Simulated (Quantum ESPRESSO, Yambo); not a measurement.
# Gap slopes of InS (GaSe-type monolayer) from G0W0 (biaxial strain), part 2 of 2

Aim: the gap of InS (GaSe-type monolayer) under biaxial strain, by PBE and G0W0.

Quantum ESPRESSO 7.5 and Yambo 5.3.0; PBE and many-body steps on it, plane waves. Known limits of the many-body steps: not at the basis limit; no spin-orbit coupling; bindings not settled in the k mesh.

So far. Step 7 (G0W0, strain -1 %): The gap on the mesh goes from 1.82 eV to 3.44 eV, a correction of +1.62 eV. Step 8 (Excitons, strain -1 %): The lowest state lies at 2.664 eV, 0.881 eV under the direct gap.

## 9. G0W0, strain +1 %

This step: G0W0 on PBE, plane waves, norm-conserving pseudopotentials.

The cell differs from the one that the last finished run ended in (a 3.886 → 3.964 Å, b 3.886 → 3.964 Å).

Input file gw9.in:

```
HF_and_locXC
gw0
dyson
ppa
em1d
rim_cut
rim_w
RandQpts= 3000000
RandGvec= 100 RL
CUTGeo= "slab z"
RandGvecW= 9 RL
EXXRLvcs= 80 Ry
VXCRLvcs= 320 Ry
Chimod= "HARTREE"
% BndsRnXp
 1 | 98 |
%
NGsBlkXp= 407 RL
% LongDrXp
 1 | 1 | 0 |
%
% GbndRnge
 1 | 98 |
%
DysSolver= "n"
ExtendOut
PPAPntXp= 27.21138 eV
% QPkrange
 2 | 2 | 26 | 29 |
 1 | 1 | 26 | 29 |
%
```

Started as:

```
$ OMP_NUM_THREADS=2 mpirun -n 2 yambo -F gw9.in -J gw9 -C gw9 > gw9.log
```

What it wrote:

```text
 Yambo, version 5.3.0

 [02] CORE Variables Setup
 =========================

  [... cell, symmetries and grids as in the set-up ...]

  [02.05] Energies & Occupations
  ==============================

  [X] === General ===
  [X] Electronic Temperature                        :  0.000000  0.000000 [eV K]
  [X] Bosonic    Temperature                        :  0.000000  0.000000 [eV K]
  [X] Finite Temperature mode                       : no
  [X] El. density                                   :  0.20884E+24 [cm-3]
[...]
Sc bands terminator                              : no
  Sx RL components                                 :  21163

  QP @ state[ 1 ] K range                          :  1  2
  QP @ state[ 1 ] b range                          :  26  29
  GF energies kind                                 : Perdew, Burke & Ernzerhof(X)+Perdew, Burke & Ernzerhof(C)
  GF WF`s kind                                     : Perdew, Burke & Ernzerhof(X)+Perdew, Burke & Ernzerhof(C)
  Xs energies kind                                 : Perdew, Burke & Ernzerhof(X)+Perdew, Burke & Ernzerhof(C)
  Xs WF`s kind                                     : Perdew, Burke & Ernzerhof(X)+Perdew, Burke & Ernzerhof(C)

 [14] Game Over & Game summary
```

This step gave:

| Property | Result |
| --- | --- |
| G0W0 gap on the points computed | 3.064 eV |
| starting gap on the mesh | 1.478 eV |
| k of the valence top | 0, 0.1667, 0 |
| k of the conduction bottom | 0, 0, 0 |
| least direct G0W0 gap on the computed points | 3.168 eV |

The gap on the mesh goes from 1.48 eV to 3.06 eV, a correction of +1.59 eV.

Again on this cell's own states.

## 10. Excitons, strain +1 %

This step: Bethe-Salpeter equation on PBE with a scissors shift, plane waves, norm-conserving pseudopotentials.

Input file bse10.in:

```
optics
bss
bse
em1s
dipoles
rim_cut
rim_w
RandQpts= 3000000
RandGvec= 100 RL
CUTGeo= "slab z"
RandGvecW= 9 RL
Chimod= "HARTREE"
BSKmod= "SEX"
BSEmod= "resonant"
BSSmod= "d"
BSENGexx= 30 Ry
BSENGBlk= 4 Ry
% BSEQptR
 1 | 1 |
%
% BSEBands
 23 | 29 |
%
% BEnRange
 0 | 5 | eV
%
% BDmRange
 0.05 | 0.05 | eV
%
BEnSteps= 101
% BLongDir
 1 | 0 | 0 |
%
% BndsRnXs
 1 | 57 |
%
NGsBlkXs= 4 Ry
% LongDrXs
 1 | 1 | 0 |
%
% KfnQP_E
 1.604 | 1.0 | 1.0 |
%
WRbsWF
FFTGvecs= 36 Ry
```

Started as:

```
$ OMP_NUM_THREADS=2 mpirun -n 2 yambo -F bse10.in -J bse10 -C bse10 > bse10.log
```

What it wrote:

```text
 Yambo, version 5.3.0

 [02] CORE Variables Setup
 =========================

  [... cell, symmetries and grids as in the set-up ...]

  [02.05] Energies & Occupations
  ==============================

  [X] === General ===
  [X] Electronic Temperature                        :  0.000000  0.000000 [eV K]
  [X] Bosonic    Temperature                        :  0.000000  0.000000 [eV K]
  [X] Finite Temperature mode                       : no
  [X] El. density                                   :  0.20884E+24 [cm-3]
[...]
< -Wc [G = 5,G`=0] >-0.476586E-4  0.00000 * < -Wc [G = 6,G`=0] > 0.181597E-3         NaN
     < -Wc [G = 7,G`=0] > 0.181597E-3  0.00000 * < -Wc [G = 8,G`=0] >-0.250452E-4  0.00000
     < -Wc [G = 9,G`=0] >-0.250452E-4  0.00000

    [09.01.05.04] Screened interaction header I/O
    =============================================

    [09.01.05.05] Main kernel loop
    ==============================

    [09.01.05.06] Wave-Function Phases
    ==================================

    [BSE] WF phases found       :  75.85034 [o/o]

   [09.01.06] BSE solver(s) @q1
   ============================

   [09.01.07] Diago Solver @q1
   ===========================

 [12] Game Over & Game summary
```

Numbers from this step:

```
transitions in the window                                      : 360
direct gap of the transition levels                            : 3.168 eV
lowest state                                                   : 2.295 eV
first strong exciton (over a fiftieth of the strongest listed) : 3.001 eV
binding of the lowest state below the direct gap               : 0.8723 eV
```

The lowest state lies at 2.295 eV, 0.872 eV under the direct gap.

## 11. G0W0, strain -2 %

This step: G0W0 on PBE, plane waves, norm-conserving pseudopotentials.

The cell differs from the one that the last finished run ended in (a 3.964 → 3.846 Å, b 3.964 → 3.846 Å).

gw3.in is the same as gw9.in of step 9.

Started as:

```
$ OMP_NUM_THREADS=2 mpirun -n 2 yambo -F gw3.in -J gw3 -C gw3 > gw3.log
```

What it wrote:

```text
 Yambo, version 5.3.0

 [02] CORE Variables Setup
 =========================

  [... cell, symmetries and grids as in the set-up ...]

  [02.05] Energies & Occupations
  ==============================

  [X] === General ===
  [X] Electronic Temperature                        :  0.000000  0.000000 [eV K]
  [X] Bosonic    Temperature                        :  0.000000  0.000000 [eV K]
  [X] Finite Temperature mode                       : no
  [X] El. density                                   :  0.22183E+24 [cm-3]
[...]
Sc bands terminator                              : no
  Sx RL components                                 :  19873

  QP @ state[ 1 ] K range                          :  1  2
  QP @ state[ 1 ] b range                          :  26  29
  GF energies kind                                 : Perdew, Burke & Ernzerhof(X)+Perdew, Burke & Ernzerhof(C)
  GF WF`s kind                                     : Perdew, Burke & Ernzerhof(X)+Perdew, Burke & Ernzerhof(C)
  Xs energies kind                                 : Perdew, Burke & Ernzerhof(X)+Perdew, Burke & Ernzerhof(C)
  Xs WF`s kind                                     : Perdew, Burke & Ernzerhof(X)+Perdew, Burke & Ernzerhof(C)

 [14] Game Over & Game summary
```

This step gave:

```yaml
g0w0_gap_on_the_points_computed: 3.615 eV
starting_gap_on_the_mesh: 1.988 eV
k_of_the_valence_top: 0, 0.1667, 0
k_of_the_conduction_bottom: 0, 0, 0
least_direct_g0w0_gap_on_the_computed_points: 3.732 eV
```

The gap on the mesh goes from 1.99 eV to 3.62 eV, a correction of +1.63 eV.

Again on this cell's own states.

## 12. Excitons, strain -2 %

This step: Bethe-Salpeter equation on PBE with a scissors shift, plane waves, norm-conserving pseudopotentials.

bse4.in, as its differences from bse10.in of step 10:

```diff
@@ -24,3 +24,3 @@
 % BEnRange
- 0 | 5 | eV
+ 0 | 6 | eV
 %
@@ -29,3 +29,3 @@
 %
-BEnSteps= 101
+BEnSteps= 121
 % BLongDir
@@ -34,3 +34,3 @@
 % BndsRnXs
- 1 | 57 |
+ 1 | 55 |
 %
@@ -41,3 +41,3 @@
 % KfnQP_E
- 1.604 | 1.0 | 1.0 |
+ 1.657 | 1.0 | 1.0 |
 %
```

Started as:

```
$ OMP_NUM_THREADS=2 mpirun -n 2 yambo -F bse4.in -J bse4 -C bse4 > bse4.log
```

What it wrote:

```text
 Yambo, version 5.3.0

 [02] CORE Variables Setup
 =========================

  [... cell, symmetries and grids as in the set-up ...]

  [02.05] Energies & Occupations
  ==============================

  [X] === General ===
  [X] Electronic Temperature                        :  0.000000  0.000000 [eV K]
  [X] Bosonic    Temperature                        :  0.000000  0.000000 [eV K]
  [X] Finite Temperature mode                       : no
  [X] El. density                                   :  0.22183E+24 [cm-3]
[...]
< -Wc [G = 5,G`=0] >-0.589188E-4  0.00000 * < -Wc [G = 6,G`=0] > 0.192857E-3  0.00000
     < -Wc [G = 7,G`=0] > 0.192857E-3  0.00000 * < -Wc [G = 8,G`=0] >-0.237248E-4  0.00000
     < -Wc [G = 9,G`=0] >-0.237248E-4  0.00000

    [09.01.05.04] Screened interaction header I/O
    =============================================

    [09.01.05.05] Main kernel loop
    ==============================

    [09.01.05.06] Wave-Function Phases
    ==================================

    [BSE] WF phases found       :  75.85034 [o/o]

   [09.01.06] BSE solver(s) @q1
   ============================

   [09.01.07] Diago Solver @q1
   ===========================

 [12] Game Over & Game summary
```

Numbers from this step:

```
transitions in the window                                      : 360
direct gap of the transition levels                            : 3.732 eV
lowest state                                                   : 2.847 eV
first strong exciton (over a fiftieth of the strongest listed) : 3.195 eV
binding of the lowest state below the direct gap               : 0.8851 eV
```

The lowest state lies at 2.847 eV, 0.885 eV under the direct gap.

## 13. G0W0, strain +2 %

This step: G0W0 on PBE, plane waves, norm-conserving pseudopotentials.

The cell differs from the one that the last finished run ended in (a 3.846 → 4.003 Å, b 3.846 → 4.003 Å).

gw5.in is the same as gw3.in of step 11.

Started as:

```
$ OMP_NUM_THREADS=2 mpirun -n 2 yambo -F gw5.in -J gw5 -C gw5 > gw5.log
```

What it wrote:

```text
 Yambo, version 5.3.0

 [02] CORE Variables Setup
 =========================

  [... cell, symmetries and grids as in the set-up ...]

  [02.05] Energies & Occupations
  ==============================

  [X] === General ===
  [X] Electronic Temperature                        :  0.000000  0.000000 [eV K]
  [X] Bosonic    Temperature                        :  0.000000  0.000000 [eV K]
  [X] Finite Temperature mode                       : no
  [X] El. density                                   :  0.20477E+24 [cm-3]
[...]
Sc bands terminator                              : no
  Sx RL components                                 :  21595

  QP @ state[ 1 ] K range                          :  1  2
  QP @ state[ 1 ] b range                          :  26  29
  GF energies kind                                 : Perdew, Burke & Ernzerhof(X)+Perdew, Burke & Ernzerhof(C)
  GF WF`s kind                                     : Perdew, Burke & Ernzerhof(X)+Perdew, Burke & Ernzerhof(C)
  Xs energies kind                                 : Perdew, Burke & Ernzerhof(X)+Perdew, Burke & Ernzerhof(C)
  Xs WF`s kind                                     : Perdew, Burke & Ernzerhof(X)+Perdew, Burke & Ernzerhof(C)

 [14] Game Over & Game summary
```

This step gave:

```
G0W0 gap on the points computed              : 2.873 eV
starting gap on the mesh                     : 1.311 eV
k of the valence top                         : 0, 0.1667, 0
k of the conduction bottom                   : 0, 0, 0
least direct G0W0 gap on the computed points : 2.980 eV
```

The gap on the mesh goes from 1.31 eV to 2.87 eV, a correction of +1.56 eV.

Again on this cell's own states.

## 14. Excitons, strain +2 %

This step: Bethe-Salpeter equation on PBE with a scissors shift, plane waves, norm-conserving pseudopotentials.

bse6.in, as its differences from bse4.in of step 12:

```diff
@@ -24,3 +24,3 @@
 % BEnRange
- 0 | 6 | eV
+ 0 | 5 | eV
 %
@@ -29,3 +29,3 @@
 %
-BEnSteps= 121
+BEnSteps= 101
 % BLongDir
@@ -34,3 +34,3 @@
 % BndsRnXs
- 1 | 55 |
+ 1 | 58 |
 %
@@ -41,3 +41,3 @@
 % KfnQP_E
- 1.657 | 1.0 | 1.0 |
+ 1.575 | 1.0 | 1.0 |
 %
```

Started as:

```
$ OMP_NUM_THREADS=2 mpirun -n 2 yambo -F bse6.in -J bse6 -C bse6 > bse6.log
```

What it wrote:

```text
 Yambo, version 5.3.0

 [02] CORE Variables Setup
 =========================

  [... cell, symmetries and grids as in the set-up ...]

  [02.05] Energies & Occupations
  ==============================

  [X] === General ===
  [X] Electronic Temperature                        :  0.000000  0.000000 [eV K]
  [X] Bosonic    Temperature                        :  0.000000  0.000000 [eV K]
  [X] Finite Temperature mode                       : no
  [X] El. density                                   :  0.20477E+24 [cm-3]
[...]
< -Wc [G = 5,G`=0] >-0.442206E-4  0.00000 * < -Wc [G = 6,G`=0] > 0.177884E-3  0.00000
     < -Wc [G = 7,G`=0] > 0.177884E-3  0.00000 * < -Wc [G = 8,G`=0] >-0.253090E-4  0.00000
     < -Wc [G = 9,G`=0] >-0.253090E-4  0.00000

    [09.01.05.04] Screened interaction header I/O
    =============================================

    [09.01.05.05] Main kernel loop
    ==============================

    [09.01.05.06] Wave-Function Phases
    ==================================

    [BSE] WF phases found       :  75.85034 [o/o]

   [09.01.06] BSE solver(s) @q1
   ============================

   [09.01.07] Diago Solver @q1
   ===========================

 [12] Game Over & Game summary
```

Numbers from this step:

* transitions in the window: 360
* direct gap of the transition levels: 2.980 eV
* lowest state: 2.113 eV
* first strong exciton (over a fiftieth of the strongest listed): 2.908 eV
* binding of the lowest state below the direct gap: 0.8667 eV

The lowest state lies at 2.113 eV, 0.867 eV under the direct gap.

## 15. G0W0, strain +4 %

This step: G0W0 on PBE, plane waves, norm-conserving pseudopotentials.

The cell differs from the one that the last finished run ended in (a 4.003 → 4.082 Å, b 4.003 → 4.082 Å).

gw11.in is the same as gw5.in of step 13.

Started as:

```
$ OMP_NUM_THREADS=2 mpirun -n 2 yambo -F gw11.in -J gw11 -C gw11 > gw11.log
```

What it wrote:

```text
 Yambo, version 5.3.0

 [02] CORE Variables Setup
 =========================

  [... cell, symmetries and grids as in the set-up ...]

  [02.05] Energies & Occupations
  ==============================

  [X] === General ===
  [X] Electronic Temperature                        :  0.000000  0.000000 [eV K]
  [X] Bosonic    Temperature                        :  0.000000  0.000000 [eV K]
  [X] Finite Temperature mode                       : no
  [X] El. density                                   :  0.19697E+24 [cm-3]
[...]
Sc bands terminator                              : no
  Sx RL components                                 :  22255

  QP @ state[ 1 ] K range                          :  1  2
  QP @ state[ 1 ] b range                          :  26  29
  GF energies kind                                 : Perdew, Burke & Ernzerhof(X)+Perdew, Burke & Ernzerhof(C)
  GF WF`s kind                                     : Perdew, Burke & Ernzerhof(X)+Perdew, Burke & Ernzerhof(C)
  Xs energies kind                                 : Perdew, Burke & Ernzerhof(X)+Perdew, Burke & Ernzerhof(C)
  Xs WF`s kind                                     : Perdew, Burke & Ernzerhof(X)+Perdew, Burke & Ernzerhof(C)

 [14] Game Over & Game summary
```

Numbers from this step:

| Property | Result |
| --- | --- |
| G0W0 gap on the points computed | 2.494 eV |
| starting gap on the mesh | 0.9955 eV |
| k of the valence top | 0, 0.1667, 0 |
| k of the conduction bottom | 0, 0, 0 |
| least direct G0W0 gap on the computed points | 2.620 eV |

The gap on the mesh goes from 1.00 eV to 2.49 eV, a correction of +1.50 eV.

Again on this cell's own states.

## 16. Excitons, strain +4 %

This step: Bethe-Salpeter equation on PBE with a scissors shift, plane waves, norm-conserving pseudopotentials.

bse12.in, as its differences from bse6.in of step 14:

```diff
@@ -21,3 +21,3 @@
 % BSEBands
- 23 | 29 |
+ 25 | 29 |
 %
@@ -34,3 +34,3 @@
 % BndsRnXs
- 1 | 58 |
+ 1 | 59 |
 %
@@ -41,3 +41,3 @@
 % KfnQP_E
- 1.575 | 1.0 | 1.0 |
+ 1.502 | 1.0 | 1.0 |
 %
```

Started as:

```
$ OMP_NUM_THREADS=2 mpirun -n 2 yambo -F bse12.in -J bse12 -C bse12 > bse12.log
```

What it wrote:

```text
 Yambo, version 5.3.0

 [02] CORE Variables Setup
 =========================

  [... cell, symmetries and grids as in the set-up ...]

  [02.05] Energies & Occupations
  ==============================

  [X] === General ===
  [X] Electronic Temperature                        :  0.000000  0.000000 [eV K]
  [X] Bosonic    Temperature                        :  0.000000  0.000000 [eV K]
  [X] Finite Temperature mode                       : no
  [X] El. density                                   :  0.19697E+24 [cm-3]
[...]
< -Wc [G = 5,G`=0] >-0.379935E-4  0.00000 * < -Wc [G = 6,G`=0] > 0.171254E-3  0.00000
     < -Wc [G = 7,G`=0] > 0.171254E-3  0.00000 * < -Wc [G = 8,G`=0] >-0.257887E-4  0.00000
     < -Wc [G = 9,G`=0] >-0.257887E-4  0.00000

    [09.01.05.04] Screened interaction header I/O
    =============================================

    [09.01.05.05] Main kernel loop
    ==============================

    [09.01.05.06] Wave-Function Phases
    ==================================

    [BSE] WF phases found       :  78.09524 [o/o]

   [09.01.06] BSE solver(s) @q1
   ============================

   [09.01.07] Diago Solver @q1
   ===========================

 [12] Game Over & Game summary
```

Numbers from this step:

- transitions in the window: 216
- direct gap of the transition levels: 2.620 eV
- lowest state: 1.774 eV
- first strong exciton (over a fiftieth of the strongest listed): 2.702 eV
- binding of the lowest state below the direct gap: 0.8463 eV

The lowest state lies at 1.774 eV, 0.846 eV under the direct gap.

## 17. The series

One mesh (6×6×1), Godby-Needs plasmon pole, 98 bands in every cell; biaxial strain per length. Bindings count from the shifted direct gap of the exciton run.

| strain (%) | PBE gap (eV) | G0W0 gap (eV) | least direct G0W0 gap (eV) | G0W0 edges | lowest exciton (eV) | binding (eV) |
| --- | --- | --- | --- | --- | --- | --- |
| -2 | 1.988 | 3.615 | 3.732 | (0.000, 0.167, 0.000) to Γ | 2.847 | 0.885 |
| -1 | 1.819 | 3.437 | 3.546 | (0.000, 0.167, 0.000) to Γ | 2.664 | 0.881 |
| +0 | 1.645 | 3.251 | 3.356 | (0.000, 0.167, 0.000) to Γ | 2.478 | 0.878 |
| +1 | 1.478 | 3.064 | 3.168 | (0.000, 0.167, 0.000) to Γ | 2.295 | 0.872 |
| +2 | 1.311 | 2.873 | 2.980 | (0.000, 0.167, 0.000) to Γ | 2.113 | 0.867 |
| +4 | 0.995 | 2.494 | 2.620 | (0.000, 0.167, 0.000) to Γ | 1.774 | 0.846 |

## 18. What came out

```
slope under compression      : −171 (PBE) and −182 (G0W0) meV per %
slope under tension          : −162 (PBE) and −189 (G0W0) meV per %
GW settings, unstrained cell : 6×6×1 mesh, 98 bands
known limits                 : not at the basis limit; no spin-orbit coupling
```

On the side of compression the slopes of gap against strain are −171 (PBE) and −182 (G0W0) meV per %. On the side of tension the slopes of gap against strain are −162 (PBE) and −189 (G0W0) meV per %. The lowest exciton goes from 2.85 eV to 1.77 eV and its binding from 0.89 eV to 0.85 eV, on one mesh that does not settle the binding. Gaps are read on the mesh, so a valley between its points is missed. Bands and cutoff are finite, so the gap is not at the basis limit. The miss can reach some tenths of an eV and take either sign; the mesh is an error of its own. In the G0W0 run levels were corrected at 2 k points alone, so a gap called «on the mesh» is the least over those, and an edge elsewhere would be missed. The many-body steps are scalar-relativistic: spin-orbit coupling is not in them.

[Paths, hosts, dates, memory and timing lines, banners, echoed tables and standing remarks are left out of the program output.]

[Logs are printed without paths, hosts, clocks, repeated set-up lines and the standing remarks that a program may print on its own settings, such as how far it seeks lower states.]

[Runs of the session that timed out or met a known fault of the program may be left out.]

[Hosts, paths, dates, database ids (printed as entryN), source tags and the programs' standing remarks are cut or masked in the printed files.]
